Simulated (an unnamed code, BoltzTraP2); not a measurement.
# Band extrema and thermoelectric coefficients of SrTlBr3 (invented, started as perovskite), part 2 of 4

Aim: where do the bands of SrTlBr3 (invented, started as perovskite) have their extrema, how heavy are electrons and holes, and what Seebeck coefficient follows?

unnamed code; DFT LDA, scalar-relativistic, plane waves, PAW.

So far, gap on the ground-state mesh (eV): step 2 (a first look on a coarse mesh) 2.76; step 3 (relaxing cell and atoms, smearing width 0.02 eV) 2.96. The relaxed cell has a = 5.725 Å (conventional setting).

## Step 6: Band mesh and path

Transport needs the bands over the whole zone. They are solved at fixed density on 10×10×10 points, with empty bands.

Contents of input.yaml:

```yaml
crystal:
  lattice:
    - [5.7248863646, 0.0, 0.0]
    - [0.0, 5.7248863646, 0.0]
    - [0.0, 0.0, 5.7248863646]
  atoms:
    - { symbol: Tl, position: [0.0, 0.0, 0.0] }
    - { symbol: Sr, position: [0.5, 0.5, 0.5] }
    - { symbol: Br, position: [0.5, 0.5, 0.0] }
    - { symbol: Br, position: [0.5, 0.0, 0.5] }
    - { symbol: Br, position: [0.0, 0.5, 0.5] }
kpoints:
  mp_grid: { grid: [4, 4, 4] }
  band_path:
    path:
      - [[0.0, 0.0, 0.0], [0.0, 0.5, 0.0], [0.5, 0.5, 0.0], [0.0, 0.0, 0.0], [0.5, 0.5, 0.5], [0.0, 0.5, 0.0]]
      - [[0.5, 0.5, 0.5], [0.5, 0.5, 0.0]]
    npoints: 8
hamiltonian:
  xc: lda
scf:
  occupations: { method: gaussian, width: 0.01 }
  n_extra_bands: 11
output:
  eigenvalues: true
  boltztrap: { nscf_kmesh: [10, 10, 10] }
checkpoint:
  read: start.run
  write: ck
  compress: false
  write_wavefunctions: false
  write_every: 100000
```

Command:

```
> dft run input.yaml --threads 4 --pin off --max-ram 9216MiB --backend cpu --events-out ev --progress --plain --runs-dir out
```

Numbers of over 12 decimals in the logs are rounded to 6 here.

Output:

```text
[...]
Crystal: 5 atoms, lattice volume = 187.629 Å³
Basis set: ecut = 420 eV, 3743 PW (Γ)
Bands: 33, of which v1, the nominal top of the filled ones, is band 22 counted from 1 (21 counted from 0)
Symmetry: 48 space group operations
[...]
k-points: 10 of 64
[...]
SCF iter   3: F=-22679.435901 eV  HF=-22679.435901 eV  |F-HF|=8.73e-11  |Δ(HF+E_count)|=  1.02e-10  Δρ=3.63e-7  dr2=1.60e-10  ethr=1.00e-12  ⟨swp⟩=1.0  Hψ=757  notcnv=0
SCF 1 converged in 3 iterations: F = -22679.435901 eV  dr2 = 1.60e-10
[...]
NSCF: frozen V_eff on 50 k-points
[...]
SCF converged after 3 iterations
Free energy (F): -22679.435901 eV
[...]
Internal energy: -22679.435901 eV  (E = F + TS)
E sigma→0 (E₀):  -22679.435901 eV
Fermi energy:    3.541315 eV
[...]
--- Band table (eV; the first three rows and the last of 10) ---
  k-point 0: bands = [... 18 lower, 1.4869, 1.7904, 1.7904, 1.7904, 6.7053, 6.7053, 6.7053, 7.1276, ... 7 higher]
  k-point 1: bands = [... 18 lower, 1.4238, 1.4272, 1.7421, 1.7421, 5.6726, 6.4080, 6.4080, 7.1870, ... 7 higher]
  k-point 2: bands = [... 18 lower, 1.3634, 1.4260, 1.7387, 1.7387, 5.0213, 6.1998, 6.1998, 7.2512, ... 7 higher]
  k-point 9: bands = [... 18 lower, 0.5087, 2.0613, 2.0613, 2.0613, 6.5676, 6.5676, 6.5676, 8.9905, ... 7 higher]
```

Wall time 5.3 s (4 threads of Arm Neoverse V2, shared host); peak memory 0.48 GiB.

The electronic bands at the labelled points (eV, zero at the Fermi level of the run; v1 is the highest filled band, c1 the lowest empty one):

```
    point     v4     v3     v2     v1    c1    c2    c3    c4
        Γ  -2.05  -1.75  -1.75  -1.75  3.16  3.16  3.16  3.59
  halfway  -2.12  -2.11  -1.80  -1.80  2.13  2.87  2.87  3.65
        X  -2.18  -2.12  -1.80  -1.80  1.48  2.66  2.66  3.71
  halfway  -2.31  -2.25  -2.00  -1.74  1.92  2.40  2.50  4.31
        M  -2.42  -2.42  -2.29  -1.48  2.16  2.38  2.38  5.16
  halfway  -2.22  -2.09  -1.94  -1.84  2.01  2.61  2.67  4.30
        Γ  -2.05  -1.75  -1.75  -1.75  3.16  3.16  3.16  3.59
  halfway  -2.48  -1.87  -1.87  -1.78  1.79  2.78  2.78  4.70
        R  -3.03  -1.48  -1.48  -1.48  3.03  3.03  3.03  5.45
  halfway  -2.71  -1.84  -1.83  -1.69  2.21  2.23  2.88  4.76
        X  -2.18  -2.12  -1.80  -1.80  1.48  2.66  2.66  3.71
jump to R  -3.03  -1.48  -1.48  -1.48  3.03  3.03  3.03  5.45
  halfway  -2.74  -1.76  -1.76  -1.48  2.59  2.62  2.62  5.44
        M  -2.42  -2.42  -2.29  -1.48  2.16  2.38  2.38  5.16
```

On this path the gap is indirect, 2.96 eV, with the valence top at R and the conduction bottom at X. The least direct gap is 3.28 eV.

## Step 7: Effective masses

The curvature is taken from levels at small steps around each extremum, in 13 directions and at two step lengths.

input.yaml, the sections that differ from step 6:

```yaml
kpoints:
  mp_grid: { grid: [4, 4, 4] }
output:
  eigenvalues: true
  eigenstates:
    kpoints:
      - [0.0, 0.0, -0.5]
      - [0.007289152, 0.0, -0.5]
      - [0.0, 0.007289152, -0.5]
      - [0.0, 0.0, -0.492710848]
      - [0.005154209, 0.005154209, -0.5]
      - [0.005154209, -0.005154209, -0.5]
      - [0.005154209, 0.0, -0.494845791]
      - [0.005154209, 0.0, -0.505154209]
      [... 151 more points cut here ...]
# crystal, hamiltonian, scf, checkpoint: as in step 6
```

Output:

```text
[...]
Crystal: 5 atoms, lattice volume = 187.629 Å³
Basis set: ecut = 420 eV, 3743 PW (Γ)
Bands: 33, of which v1, the nominal top of the filled ones, is band 22 counted from 1 (21 counted from 0)
Symmetry: 48 space group operations
[...]
k-points: 10 of 64
[...]
SCF iter   3: F=-22679.435901 eV  HF=-22679.435901 eV  |F-HF|=8.73e-11  |Δ(HF+E_count)|=  1.02e-10  Δρ=3.63e-7  dr2=1.60e-10  ethr=1.00e-12  ⟨swp⟩=1.0  Hψ=757  notcnv=0
SCF 1 converged in 3 iterations: F = -22679.435901 eV  dr2 = 1.60e-10
[...]
SCF converged after 3 iterations
Free energy (F): -22679.435901 eV
[...]
Internal energy: -22679.435901 eV  (E = F + TS)
E sigma→0 (E₀):  -22679.435901 eV
Fermi energy:    3.541315 eV
[...]
--- Band table (eV; the first three rows and the last of 10) ---
  k-point 0: bands = [... 18 lower, 1.4869, 1.7904, 1.7904, 1.7904, 6.7053, 6.7053, 6.7053, 7.1276, ... 7 higher]
  k-point 1: bands = [... 18 lower, 1.4238, 1.4272, 1.7421, 1.7421, 5.6726, 6.4080, 6.4080, 7.1870, ... 7 higher]
  k-point 2: bands = [... 18 lower, 1.3634, 1.4260, 1.7387, 1.7387, 5.0213, 6.1998, 6.1998, 7.2512, ... 7 higher]
  k-point 9: bands = [... 18 lower, 0.5087, 2.0613, 2.0613, 2.0613, 6.5676, 6.5676, 6.5676, 8.9905, ... 7 higher]
```

Wall time 9.3 s (4 threads); peak memory 0.72 GiB; 36 s of CPU time.

Numbers from this step:

```
gap                             : 2.96 eV
least direct gap at the extrema : 3.283 eV
```

Principal masses from central differences at 0.008 and 0.03 1/Å; none where several bands meet, where no mass tensor could be fitted or where the gap at the point is too small for a parabola. Band extrema:

```
      band  point    k1    k2    k3  valleys in the zone  degeneracy  E - E_VBM (eV)  direct gap there (eV)  m1 (m_e)  m2 (m_e)  m3 (m_e)  DOS mass of one valley (m_e)  conductivity mass (m_e)  non-parabolicity (1/eV)
conduction      X     0     0  -0.5                    3           1            2.96                  3.283     0.394      0.52      0.52                         0.474                     0.47                        -
   valence      R  -0.5  -0.5  -0.5                    1           3               0                  4.506         -         -         -                             -                        -                        -
   valence      Γ     0     0     0                    1           3          -0.271                  4.915         -         -         -                             -                        -                        -
```

Cartesian directions of the cell. Directional masses, by row:

```
      band  point  branch from the edge  offset from the edge (eV)  m along 100 (m_e)  m along 010 (m_e)  m along 001 (m_e)  m along 110 (m_e)  m along 101 (m_e)  m along 011 (m_e)  m along 111 (m_e)
conduction      X                     1                          0               0.52               0.52              0.394               0.52              0.448              0.448               0.47
   valence      R                     1                          0                  -                  -                  -               2.84               2.84               2.84               2.14
   valence      R                     2                          0               1.02               1.02               1.02               1.57               1.57               1.57               1.33
   valence      R                     3                          0               1.02               1.02               1.02               1.02               1.02               1.02               1.33
   valence      Γ                     1                          0               2.71               2.71               2.71               2.68               2.68               2.68               1.22
   valence      Γ                     2                          0               2.71               2.71               2.71              0.957              0.957              0.957               1.22
   valence      Γ                     3                          0              0.415              0.415              0.415              0.577              0.577              0.577              0.665
```

Band alignment, in eV, zero at the valence-band maximum:

|  | energy (eV) |
| --- | --- |
| conduction X | 2.96 |
| valence R | 0.00 |
| valence R | 0.00 |
| valence R | 0.00 |
| valence Γ | -0.27 |
| valence Γ | -0.27 |
| valence Γ | -0.27 |

The refined gap is 2.960 eV, within a few meV of the value on the ground-state mesh. The valence top is threefold here, which spin–orbit coupling would split.

[end of part 2 of 4]

[Launcher and loader lines and one remark on files are left out of these logs.]

[Logs are printed without paths, hosts, clocks, repeated set-up lines and the standing remarks that a program may print on its own settings, such as how far it seeks lower states.]

[Hosts, paths, dates, database ids (printed as entryN), source tags and the programs' standing remarks are cut or masked in the printed files.]
